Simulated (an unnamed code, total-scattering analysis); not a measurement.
# What would a diffractometer see in aqueous MgCl2 at 330 K?

The model: ab initio molecular dynamics with the unnamed code (revPBE-D3(BJ), plane waves, PAW default files, Langevin thermostat, no spin, fixed volume, H with the mass of D). The average runs over 0.79 ps of 96 atoms, so shells between rare elements are rough. Mean temperature 334 K, largest m.s.d. 0.87 Å², energy drift -2 meV an atom (last third less first, no steady trend), Langevin friction 10 ps⁻¹; the first quarter of the run is discarded. Start: last frame of a classical run of this cell at the same density and temperature. So short a stretch relaxes bonds and nearest shells but still remembers its start. The density is set to 1.220 g/cm³. Composition: 30 H2O, 2 Mg2+ and 4 Cl-; O 31.2, H 62.5, Mg 2.1, Cl 4.2 atom %. Production: 131 frames 0.006 ps apart at 330 K, fixed volume (mean pressure 0.6 GPa).

The totals are in Faber–Ziman form. Below 4 Å⁻¹ the partials are summed on the cell's own reciprocal vectors (from 0.63 Å⁻¹) and folded with a Gaussian of σ = 0.14 Å⁻¹; above it they are transforms of g(r) out to 6.8 Å, tapered over the last 40 %. The fold lowers sharp peaks, and with so few vectors their positions are good to about 0.1 Å⁻¹. X-rays take neutral-atom form factors, neutrons coherent lengths (O 5.8037, H 6.6681, Mg 5.375, Cl 9.5792 fm). Hydrogen is taken as deuterium. G(r) = 4πrρ₀[g(r) − 1] carries the resolution of a Lorch-windowed transform up to 20 Å⁻¹. The patterns are simulated, not measured. The cell is small: beyond half the box only the part of each shell inside it is counted, and low-Q values rest on few vectors.

Q: What peaks of S(Q) and neighbour shells come out?

Density 1.220 g/cm³, ρ₀ = 0.0965 Å⁻³. Mean square displacements over the run: O 0.43, H 0.87, Mg 0.11, Cl 0.44 Å² (damped by the Langevin friction of 10 ps⁻¹); the sample is a liquid that moves slowly on the time of the run as far as so short a run tells.

Maxima of S(Q), Q in Å⁻¹ (height): X-ray: 2.64 (1.70), 4.46 (1.29), 6.49 (1.16), 9.98 (1.08), 12.53 (1.07); neutron: 2.23 (1.71), 4.05 (0.92), 8.44 (1.15), 14.03 (1.08), 20.87 (1.05).

```
Q (Å⁻¹)  X-ray  neutron
   0.80  -0.69     0.14
   1.05  -0.40     0.21
   1.30  -0.38     0.45
   1.55  -0.11     0.72
   1.80   0.94     1.44
   2.05   1.17     1.68
   2.30   1.44     1.70
   2.55   1.65     1.32
   2.80   1.50     1.00
   3.05   1.06     0.84
   3.30   0.91     0.80
   3.55   0.66     0.81
   3.80   0.70     0.88
   4.05   0.95     0.91
   4.30   1.24     0.89
   4.55   1.27     0.83
   4.80   1.08     0.78
   5.05   0.85     0.78
   5.30   0.72     0.82
   5.55   0.74     0.87
   5.80   0.85     0.91
   6.05   1.01     0.95
   6.30   1.13     0.99
   6.55   1.15     1.01
   6.80   1.10     1.03
   7.05   1.04     1.06
   7.30   1.02     1.08
   7.55   1.01     1.09
   7.80   0.99     1.11
   8.05   0.97     1.13
   8.30   0.96     1.15
   8.55   0.97     1.15
   8.80   0.97     1.13
   9.05   0.97     1.10
   9.30   0.99     1.07
   9.55   1.03     1.04
   9.80   1.07     0.99
  10.05   1.08     0.95
  10.30   1.05     0.91
  10.55   1.00     0.88
  10.80   0.95     0.87
  11.05   0.94     0.87
  11.30   0.94     0.88
  11.55   0.95     0.90
  11.80   0.97     0.92
  12.05   1.01     0.95
  12.30   1.05     0.98
  12.55   1.06     1.00
  12.80   1.04     1.02
  13.05   1.00     1.04
  13.30   0.98     1.05
  13.55   0.97     1.06
  13.80   0.98     1.07
```

Maxima of G(r), r in Å (Å⁻²): X-ray: 2.09 (-0.12), 3.16 (2.51), 4.55 (0.52), 5.13 (0.24); neutron: 0.98 (3.07), 1.56 (-0.26), 3.37 (0.92).

```
 pair  first peak (Å)  g there  first minimum (Å)  g there                    neighbours               kind  X-ray weight (f = Z)  neutron weight
  O–H            0.98     29.6               1.26     0.00      2.0 H per O, 1.0 O per H   within molecules                  0.19            0.36
  H–H            1.56      3.4               1.84     0.09                           1.0   within molecules                  0.02            0.41
 O–Mg            2.06     13.8               2.62     0.00    0.3 Mg per O, 5.0 O per Mg  between molecules                  0.07            0.01
 H–Cl            2.18      2.8               2.82     0.47    0.3 Cl per H, 5.0 H per Cl  between molecules                  0.05            0.08
Mg–Cl            2.59     10.9               3.02     0.15  0.9 Cl per Mg, 0.5 Mg per Cl  between molecules                  0.02            0.00
  O–O            2.77      2.8               3.56     0.92                           5.1  between molecules                  0.37            0.08
 O–Cl            3.15      4.0               4.08     0.47    1.2 Cl per O, 8.7 O per Cl  between molecules                  0.21            0.03
```

Distances within molecules give the sharpest pair functions, and with hydrogen they rule the neutron S(Q) at high Q: O–H 0.98 Å and H–H 1.56 Å (first peaks only). Between molecules or ions, shells with a clear end include O–Mg at 2.06 Å (0.3 Mg per O, 5.0 O per Mg) and Mg–Cl at 2.59 Å (0.9 Cl per Mg, 0.5 Mg per Cl). Mg holds 5.0 O and 0.9 Cl in its first shell, 5.9 in all; contact pairs exchange slowly and may come from the start. On the last frame 88 % of the H on O, N or F point at an acceptor of another molecule or at an anion within hydrogen-bond range (2.35 Å to O, N, F; 2.85 Å to Cl, Br, I).

Measured cost: 70 min on 4 threads of Arm Neoverse V1, shared host (unnamed code, dynamics of 1046 steps, revPBE-D3(BJ), MgH30Cl2O15, 96 atoms, k-mesh 1×1×1, cutoff 420 eV).

[Logs are printed without paths, hosts, clocks, repeated set-up lines and the standing remarks that a program may print on its own settings, such as how far it seeks lower states.]
